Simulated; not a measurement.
# Offsets and T(E) for PbI2/CaI2, part 2 of 3

Aim: the band alignment of PbI2/CaI2 and what a thin layer of the second crystal passes. The lead is PbI2 1T layers and the layer set into it CaI2 1T layers, on a common net of side 4.49 Å (-2.0 % and +0.0 % against typed lattice constants near PBE's). Layer spacings come from each crystal relaxed along the normal on that net, and the joins take the mean spacing. The first steps treat the bulk crystals alone.

PBE+D3(BJ) DFT, plane waves, PAW files (the session's first sound run).

So far. Step 3 (Band edges, strain 0, crystal CaI2 1T layers): The searched edges give 3.40 eV, as on the mesh.

The structure was built from a prototype and need not be the compound's stable phase.

### Step 4. Relaxing along the normal, strain -0.0197, crystal PbI2 1T layers

This step: PBE+D3(BJ) DFT, plane waves, PAW files.

System of this step: PbI2. The structure is trigonal, space group P-3m1 (No. 164). Conventional cell: a = 4.490 Å, b = 4.490 Å, c = 6.980 Å, α = 90.00°, β = 90.00°, γ = 120.00°. Nearest to I lie 3 Pb at 3.19 Å. Pb has 6 I at 3.19 Å nearest. Farther neighbours and most contacts between anions are not listed.

The crystal is held to the common net and relaxed along the normal.

The input, input.yaml:

```yaml
crystal:
  lattice:
    - [4.49, 0.0, 0.0]
    - [-2.245, 3.888454063, 0.0]
    - [0.0, 0.0, 6.98]
  atoms:
    - { symbol: I, position: [0.3333333333, 0.6666666667, 0.0] }
    - { symbol: Pb, position: [0.0, 0.0, 0.2664756447] }
    - { symbol: I, position: [0.6666666667, 0.3333333333, 0.5329512894] }
kpoints:
  mp_grid: { grid: [6, 6, 4] }
scf:
  occupations: { method: fixed }
  max_iter: 120
hamiltonian:
  xc: pbe
  dispersion: d3bj
output: {}
relax:
  f_tol: 0.01
  max_steps: 40
  cell: { fix: [a, b, angles] }
```

Launch:

```bash
> dft run input.yaml --threads 4 --pin off --max-ram 8192MiB --backend cpu --events-out ev --progress --plain --runs-dir out
```

Numbers of over 12 decimals in the logs are rounded to 6 here.

Log:

```text
[...]
Crystal: 3 atoms, lattice volume = 121.865 Å³
Basis set: ecut = 420 eV, 2417 PW (Γ), exchange–correlation on 64×64×96 points (8 copies of the dense FFT grid, shifted against one another)
Bands: 29, of which v1, the nominal top of the filled ones, is band 24 counted from 1 (23 counted from 0)
Symmetry: 12 space group operations
[...]
k-points: 24 of 144
[...]
SCF iter   1: F=—  HF=-26935.079126 eV  |F-HF|=—  |Δ(HF+E_count)|=         —  Δρ=6.46e-4  dr2=3.89e-4  ethr=1.77e-3  ⟨swp⟩=5.2  Hψ=2611  notcnv=0  defer=60
[...]
SCF iter   6: F=-26935.077474 eV  HF=-26935.077474 eV  |F-HF|=4.75e-8  |Δ(HF+E_count)|=   2.80e-7  Δρ=8.85e-6  dr2=6.03e-8  ethr=2.08e-10  ⟨swp⟩=4.0  Hψ=3032  notcnv=0
SCF 1 converged in 6 iterations: F = -26935.077474 eV  dr2 = 6.03e-8
[...]
relax step   1: F+E_penalty+E_count = -26935.07747412 eV  Δ(F+E_penalty+E_count) = +0.000e0 eV  max|allowed force component| = 2.724e-1 eV/Å  Δτ_max = 0.0000 Å  P = +1.271 GPa  Ω = 121.865 Å³  fix = [a, b, alpha, beta, gamma]  reactions: a +1.298, b +1.298 GPa  (6 SCF iters, dr2 threshold 1.00e-7 eV, accepted)
Crystal: 3 atoms, lattice volume = 121.599 Å³
Basis set: ecut = 420 eV, 2381 PW (Γ), exchange–correlation on 64×64×96 points (8 copies of the dense FFT grid, shifted against one another)
[...]
SCF iter   6: F=-26935.088833 eV  HF=-26935.088833 eV  |F-HF|=3.70e-9  |Δ(HF+E_count)|=   2.62e-7  Δρ=4.43e-6  dr2=3.24e-8  ethr=6.25e-10  ⟨swp⟩=5.0  Hψ=2234  notcnv=0
SCF 2 converged in 6 iterations: F = -26935.088833 eV  dr2 = 3.24e-8
relax step   2: F+E_penalty+E_count = -26935.08883299 eV  Δ(F+E_penalty+E_count) = -1.136e-2 eV  max|allowed force component| = 1.404e-1 eV/Å  Δτ_max = 0.0936 Å  P = +0.125 GPa  Ω = 121.599 Å³  energy of the carried Pulay correction = +2.802e-5 eV  fix = [a, b, alpha, beta, gamma]  reactions: a +0.253, b +0.253 GPa  (6 SCF iters, dr2 threshold 3.00e-7 eV, accepted)
Crystal: 3 atoms, lattice volume = 122.402 Å³
[...]
SCF iter   5: F=-26935.094410 eV  HF=-26935.094410 eV  |F-HF|=1.43e-9  |Δ(HF+E_count)|=   2.33e-7  Δρ=5.24e-6  dr2=6.23e-8  ethr=6.25e-10  ⟨swp⟩=5.0  Hψ=2334  notcnv=0
SCF 3 converged in 5 iterations: F = -26935.094410 eV  dr2 = 6.23e-8
relax step   3: F+E_penalty+E_count = -26935.09440963 eV  Δ(F+E_penalty+E_count) = -5.577e-3 eV  max|allowed force component| = 5.691e-4 eV/Å  Δτ_max = 0.0397 Å  P = +0.405 GPa  Ω = 122.402 Å³  energy of the carried Pulay correction = -5.641e-5 eV  fix = [a, b, alpha, beta, gamma]  reactions: a +0.514, b +0.514 GPa  (5 SCF iters, dr2 threshold 3.00e-7 eV, accepted)
[...]
relax step   4: F+E_penalty+E_count = -26935.09492686 eV  Δ(F+E_penalty+E_count) = -5.172e-4 eV  max|allowed force component| = 3.698e-3 eV/Å  Δτ_max = 0.0084 Å  P = +0.295 GPa  Ω = 123.273 Å³  energy of the carried Pulay correction = -1.474e-4 eV  fix = [a, b, alpha, beta, gamma]  reactions: a +0.430, b +0.430 GPa  (4 SCF iters, dr2 threshold 8.90e-8 eV, accepted)
[...]
SCF iter   7: F=-26935.095064 eV  HF=-26935.095064 eV  |F-HF|=1.09e-11  |Δ(HF+E_count)|=  2.15e-10  Δρ=6.16e-8  dr2=8.86e-12  ethr=1.00e-12  ⟨swp⟩=5.2  Hψ=3540  notcnv=0
SCF 5 converged in 7 iterations: F = -26935.095064 eV  dr2 = 8.86e-12
relax step   5: F+E_penalty+E_count = -26935.09506425 eV  Δ(F+E_penalty+E_count) = -1.374e-4 eV  max|allowed force component| = 3.688e-3 eV/Å  Δτ_max = 0.0000 Å  P = +0.295 GPa  Ω = 123.273 Å³  fix = [a, b, alpha, beta, gamma]  reactions: a +0.429, b +0.429 GPa  stress off target by 2.67e-2 GPa on what of the cell is left free  SCF on the basis re-selected at this cell (its energy is not comparable with the rows above)  (7 SCF iters)
basis re-selected at this cell: Δ(F+E_penalty+E_count) = -1.374e-4 eV, ΔP = -0.000 GPa vs the last step (what re-selecting the basis moved, of the pressure what is left beyond the Pulay correction that the steps carried, after the strain that the cell walked since its last selection, with what the two solves' SCF thresholds leave and, on support functions, any second-order correction that the steps lacked; it is no m [...]
SCF converged after 7 iterations
Free energy (F): -26935.095064 eV
[...]
Internal energy: -26935.095064 eV  (E = F + TS)
E sigma→0 (E₀):  -26935.095064 eV
Fermi energy:    5.502934 eV
[...]
--- Forces (eV/Å), atoms counted from 1 ---
  atom   1  I     -0.00000000    -0.00000000     0.00368753
  atom   2  Pb     0.00000000    -0.00000000     0.00000000
  atom   3  I      0.00000000     0.00000000    -0.00368753
  max |Σ_I F_I| component: 4.34e-19 eV/Å
--- Stress (GPa, compression-positive) ---
        0.429348       0.000000       0.000000
        0.000000       0.429348       0.000000
        0.000000       0.000000       0.026684
  P = ⅓ Tr σ = 0.2951 GPa (2.951 kbar)
--- Relaxed structure (4 steps of the walk, 4 accepted, 1 SCFs on fresh bases) ---
[...]
cell:  # Å, volume = 123.2731 Å³
    - [4.490000, 0, 0]
    - [-2.245000, 3.888454, 0]
    - [0, 0, 7.060657]
  atoms:
    - { symbol: I, position: [0.333333, 0.666667, -0.00650872] }
    - { symbol: Pb, position: [0, 0, 0.266476] }
    - { symbol: I, position: [0.666667, 0.333333, 0.539460] }
```

The job ended after 4.7 s (4 threads of Arm Neoverse V2, shared host; peak memory 0.46 GiB).

Step by step:

```tsv
step	energy less that of the first step (eV)	largest force component (eV/Å)	pressure (GPa)	volume (Å³)
1	0.0000	0.2724	1.27	121.86
2	-0.0114	0.1404	0.13	121.60
3	-0.0169	0.0006	0.41	122.40
4	-0.0175	0.0037	0.30	123.27
5*	-0.0176	0.0037	0.30	123.27
```

Relaxation steps marked * repeat the geometry before them on a plane-wave basis chosen anew for their cell, so energy and pressure can jump there.

Forces are held to the 12 operations that the run works with; a distortion that breaks them can't arise in this run.

```tsv
conventional cell, symmetrised	before	after	change
a (Å)	4.490	4.490	+0.0 %
b (Å)	4.490	4.490	+0.0 %
c (Å)	6.980	7.061	+1.2 %
volume (Å³/atom)	40.62	41.09	+1.2 %
```

The atoms that moved most (Å, as changes of fractional coordinates times the final cell):

```tsv
atom	dx	dy	dz	length
I3	0.000	0.000	0.046	0.046
I1	0.000	0.000	-0.046	0.046
```

Final coordinates:

```cif
data_structure
_symmetry_space_group_name_H-M 'P 1'
_symmetry_Int_Tables_number 1
_cell_length_a 4.4900
_cell_length_b 4.4900
_cell_length_c 7.0607
_cell_angle_alpha 90.000
_cell_angle_beta 90.000
_cell_angle_gamma 120.000
_cell_volume 123.27
loop_
_atom_site_label
_atom_site_type_symbol
_atom_site_fract_x
_atom_site_fract_y
_atom_site_fract_z
_atom_site_occupancy
I1 I 0.33333 0.66667 0.99349 1
Pb2 Pb 0.00000 0.00000 0.26648 1
I3 I 0.66667 0.33333 0.53946 1
```

This step gave:

```
free energy  : -26935.0951 eV
Fermi energy : 5.503 eV
pressure     : 0.2951 GPa
```

The relaxation ends with a largest force component of 0.0037 eV/Å.

### Step 5. The bulk crystal and its band edges, strain -0.0197, crystal PbI2 1T layers

This step: PBE DFT, plane waves, PAW files.

The band edges of the next crystal.

The input, input.yaml:

```yaml
crystal:
  lattice:
    - [4.49, 0.0, 0.0]
    - [-2.245, 3.888454063, 0.0]
    - [0.0, 0.0, 7.0606572129]
  atoms:
    - { symbol: I, position: [0.3333333333, 0.6666666667, -0.0065087204] }
    - { symbol: Pb, position: [0.0, 0.0, 0.2664756447] }
    - { symbol: I, position: [0.6666666667, 0.3333333333, 0.5394600098] }
kpoints:
  mp_grid: { grid: [6, 6, 4] }
  band_path: { path: [VBM, CBM], npoints: 24 }
scf:
  occupations: { method: fixed }
  max_iter: 120
hamiltonian:
  xc: pbe
output:
  eigenvalues: true
checkpoint:
  write: PbI2.run
  compress: false
  write_wavefunctions: false
```

Log:

```text
[...]
Crystal: 3 atoms, lattice volume = 123.273 Å³
Basis set: ecut = 420 eV, 2417 PW (Γ)
Bands: 29, of which v1, the nominal top of the filled ones, is band 24 counted from 1 (23 counted from 0)
Symmetry: 12 space group operations
[...]
k-points: 24 of 144
[...]
SCF iter   1: F=—  HF=-26934.167573 eV  |F-HF|=—  |Δ(HF+E_count)|=         —  Δρ=6.28e-4  dr2=4.04e-4  ethr=1.77e-3  ⟨swp⟩=5.4  Hψ=2588  notcnv=0  defer=63
[...]
SCF iter   6: F=-26934.165913 eV  HF=-26934.165913 eV  |F-HF|=1.01e-9  |Δ(HF+E_count)|=   1.57e-7  Δρ=4.21e-6  dr2=1.86e-8  ethr=2.08e-10  ⟨swp⟩=9.6  Hψ=3850  notcnv=0
SCF 1 converged in 6 iterations: F = -26934.165913 eV  dr2 = 1.86e-8
[...]
SCF converged after 6 iterations
Free energy (F): -26934.165913 eV
[...]
Internal energy: -26934.165913 eV  (E = F + TS)
E sigma→0 (E₀):  -26934.165913 eV
Fermi energy:    5.502932 eV
[...]
--- Band table (eV; the first three rows and the last of 24) ---
  k-point 0: bands = [... 20 lower, 4.4599, 4.5089, 4.5089, 4.5286, 8.0115, 8.7964, 8.7964, 11.9099, ... 1 higher]
  k-point 1: bands = [... 20 lower, 4.3483, 4.6424, 4.6424, 5.1563, 7.8629, 8.7011, 8.7011, 11.8274, ... 1 higher]
  k-point 2: bands = [... 20 lower, 4.2985, 4.7147, 4.7147, 5.5029, 7.7019, 8.6099, 8.6099, 11.6064, ... 1 higher]
  k-point 23: bands = [... 20 lower, 2.6338, 4.5572, 4.5572, 5.2150, 8.4916, 8.4916, 9.4225, 12.4962, ... 1 higher]
```

Run time: 4.2 s. Hardware: 4 threads; peak memory 0.42 GiB; 15 s of CPU time.

Numbers from this step:

* free energy: -26934.1659 eV
* gap on the k-mesh: 2.199 eV
* gap on path: 2.199 eV, by band count; negative where bands overlap
* edge places on path: 0, 0 1/A along the path

Levels at VBM (eV): -6.94, -2.25, -1.20, -1.20, -0.79, -0.79, 0.00, 2.20, 3.11, 3.11, 6.10, 7.30.

The searched edges give 2.20 eV, as on the mesh.

### Step 6. T(E) of the stack, stack PbI2 12 / CaI2 3, barrier thickness 6.78 Å

This step: PBE DFT, plane waves, PAW files; ballistic transmission by layer matching, the first crystal as both leads.

System of this step: PbI2 (12) / CaI2 (3). The cell holds 15 atoms: 10 I, 4 Pb and 1 Ca. Cell: a = 4.490 Å, b = 4.490 Å, c = 35.097 Å, α = 90.0°, β = 90.0°, γ = 120.0°. Regions: 0: PbI2, 12 atoms (8 I and 4 Pb); 1: CaI2, 3 atoms (2 I and 1 Ca). The structure's axis is c.

The layer is set into the first crystal, whose middle serves as both leads. T(E) is solved over a window about the lead's gap, at the wavevectors (0, 0).

The input, input.yaml:

```yaml
crystal:
  lattice:
    - [4.49, 0.0, 0.0]
    - [-2.245, 3.888454063, 0.0]
    - [0.0, 0.0, 35.0970095278]
  atoms:
    - { symbol: I, position: [0.3333333333, 0.6666666667, 0.0] }
    - { symbol: Pb, position: [0.0, 0.0, 0.0549177566] }
    - { symbol: I, position: [0.6666666667, 0.3333333333, 0.1098355132] }
    - { symbol: I, position: [0.3333333333, 0.6666666667, 0.201175465] }
    - { symbol: Pb, position: [0.0, 0.0, 0.2560932216] }
    - { symbol: I, position: [0.6666666667, 0.3333333333, 0.3110109782] }
    - { symbol: I, position: [0.3333333333, 0.6666666667, 0.4023509301] }
    - { symbol: Pb, position: [0.0, 0.0, 0.4572686867] }
    - { symbol: I, position: [0.6666666667, 0.3333333333, 0.5121864432] }
    - { symbol: I, position: [0.3333333333, 0.6666666667, 0.6035263951] }
    - { symbol: Pb, position: [0.0, 0.0, 0.6584441517] }
    - { symbol: I, position: [0.6666666667, 0.3333333333, 0.7133619083] }
    - { symbol: I, position: [0.3333333333, 0.6666666667, 0.806688084] }
    - { symbol: Ca, position: [0.0, 0.0, 0.8566809541] }
    - { symbol: I, position: [0.6666666667, 0.3333333333, 0.9066738243] }
kpoints:
  mp_grid: { grid: [6, 6, 1] }
scf:
  occupations: { method: fixed }
  max_iter: 120
hamiltonian:
  xc: pbe
output:
  eigenvalues: true
  transmission:
    leads: [[4, 7]]
    kpoints: [[0.0, 0.0]]
    e_range: [-1.5, 4.2]
    de: 0.07
  write_potential: true
  write_density: true
  volumetric_format: npy
```

Log:

```text
[...]
Crystal: 15 atoms, lattice volume = 612.764 Å³
Basis set: ecut = 420 eV, 12015 PW (Γ)
Bands: 142, of which v1, the nominal top of the filled ones, is band 118 counted from 1 (117 counted from 0)
Symmetry: 12 space group operations
[...]
k-points: 7 of 36
[...]
SCF iter   1: F=—  HF=-124584.237506 eV  |F-HF|=—  |Δ(HF+E_count)|=         —  Δρ=6.37e-4  dr2=6.70e-3  ethr=1.77e-3  ⟨swp⟩=5.1  Hψ=3334  notcnv=0  defer=145
[...]
SCF iter   9: F=-124584.236188 eV  HF=-124584.236188 eV  |F-HF|=1.31e-9  |Δ(HF+E_count)|=   6.48e-9  Δρ=1.33e-6  dr2=1.62e-8  ethr=4.24e-11  ⟨swp⟩=17.3  Hψ=5658  notcnv=0
SCF 1 converged in 9 iterations: F = -124584.236188 eV  dr2 = 1.62e-8
[...]
transmission: 10 of 49 steps passed
transmission: 18 of 49 steps passed
[...]
transmission: 49 of 49 steps passed
SCF converged after 9 iterations
Free energy (F): -124584.236188 eV
[...]
Internal energy: -124584.236188 eV  (E = F + TS)
E sigma→0 (E₀):  -124584.236188 eV
Fermi energy:    5.331699 eV
[...]
--- Band table (eV; the first three rows and the last of 7) ---
  k-point 0: bands = [... 114 lower, 4.6034, 5.0057, 5.0989, 5.3317, 7.5959, 7.6857, 7.7609, 7.8554, ... 20 higher]
  k-point 1: bands = [... 114 lower, 4.9390, 5.0251, 5.0988, 5.2018, 8.0201, 8.1192, 8.2490, 8.3681, ... 20 higher]
  k-point 2: bands = [... 114 lower, 4.5230, 4.6348, 4.8189, 4.9522, 8.0486, 8.1836, 8.3315, 8.5321, ... 20 higher]
  k-point 6: bands = [... 114 lower, 4.4746, 4.6726, 4.8643, 5.0307, 8.4502, 8.4502, 8.6631, 8.6631, ... 20 higher]
--- Transmission ---
  basis      : 151 plane waves across, 49 finite elements along
  points     : 1, as listed
  energies   : 82 from -1.500000 to 4.170000 eV about the Fermi level, 0.070000 eV apart; the leads are filled to 1.132118 eV, and channels, transmission and decay are at 1.160000 eV
  crystal 0  : I2Pb1, at the sites [4, 7], period 7.0607 Å, over 28.24 Å; its Hamiltonian steps by up to 12.6 meV
    offset         : up to 0.0000 Å between an atom of the period and one for which it stands
    channels       : 0.000000e0 a spin
    conductance    : none, the energies end too early or step too widely for 300 K: set another output.transmission.e_range or a lower de, or, where they end at an eighth of basis.ecutwfc, a higher one
    slowest decay  : 0.2869 /Å at (0.0000, 0.0000)
  junction   : crystal 0 to crystal 0, 12.52 to 40.55 Å
    transmission   : 0.000000e0 a spin
[...]
```

The job ended after 18 s (4 threads; peak memory 2 GiB; 70 s of CPU time).

Numbers from this step:

```yaml
free_energy: -124584.2362 eV
fermi_energy: 5.332 eV
gap_on_the_k_mesh: 2.264 eV
potential_step_in_the_lower_lead: 12.6 meV
slowest_decay_in_the_lead_at_its_filling_level: 0.2869 Å⁻¹
```

One spin. Transmission, mean over the listed wavevectors against energy, zero at the highest filled level on the SCF mesh:

```tsv
energy (eV)	transmission, mean over the listed wavevectors
-1.50	0.951
-1.29	0.443
-1.08	0.288
-0.94	0.623
-0.80	2.09
-0.73	0.996
-0.52	0.921
-0.31	0.714
-0.10	0.376
-0.03	0.214
0.04	0.0102
0.25	0
0.46	0
0.67	0
0.88	0
1.02	0
1.23	0
1.44	0
1.65	0
1.79	0
2.00	0
2.21	0
2.42	0.117
2.63	0
2.77	0
2.98	0
3.19	0.00453
3.40	0
3.61	0
3.75	0
3.96	0
4.17	0
```

Lower lead, k parallel (0, 0); values up to 1.5 1/Å, a degenerate pair printed once or twice; energies at which all values exceed this have no row. Im kz of the slowest decaying states against energy, zero at the highest filled level on the SCF mesh:

```tsv
energy (eV)	decay 1 (Å⁻¹)	decay 2 (Å⁻¹)	decay 3 (Å⁻¹)	decay 4 (Å⁻¹)
-1.5000	0.540	1.14	1.15	1.19
-1.2200	0.0197	0.235	1.14	1.14
-1.0100	0.0358	1.11	1.13	-
-0.7300	0.0963	1.08	1.12	-
-0.5200	0.333	1.06	1.12	-
-0.2400	0.443	1.03	1.10	-
-0.0300	0.487	1.01	1.09	-
0.2500	0.156	0.523	0.976	1.08
0.5300	0.226	0.541	0.945	1.06
0.7400	0.257	0.547	0.922	1.05
1.0200	0.281	0.547	0.892	1.03
1.2300	0.288	0.542	0.869	1.02
1.5100	0.283	0.529	0.840	1.00
1.7200	0.264	0.513	0.818	0.986
2.0000	0.207	0.486	0.789	0.965
2.2800	0.449	0.760	0.943	-
2.4900	0.411	0.739	0.926	-
2.7700	0.223	0.339	0.712	0.902
2.9800	0.248	0.290	0.692	0.884
3.2600	0.340	0.667	0.858	-
3.4700	0.210	0.362	0.649	0.838
3.7500	0.318	0.377	0.625	0.810
4.0300	0.368	0.381	0.601	0.781
```

At the listed wavevectors the lead's channels close after +0.04 eV and open again at +2.28 eV (grid energies). At +2.48 eV, 0.2 eV over the upper of these grid energies, the mean transmission is 0.071, and at -0.16 eV it is 0.49. In the worse lead the potential repeats within 13 meV, which the program lets pass.

[end of part 2 of 3]

[Logs are printed without paths, hosts, clocks, repeated set-up lines and the standing remarks that a program may print on its own settings, such as how far it seeks lower states.]

[Hosts, paths, dates, database ids (printed as entryN), source tags and the programs' standing remarks are cut or masked in the printed files.]
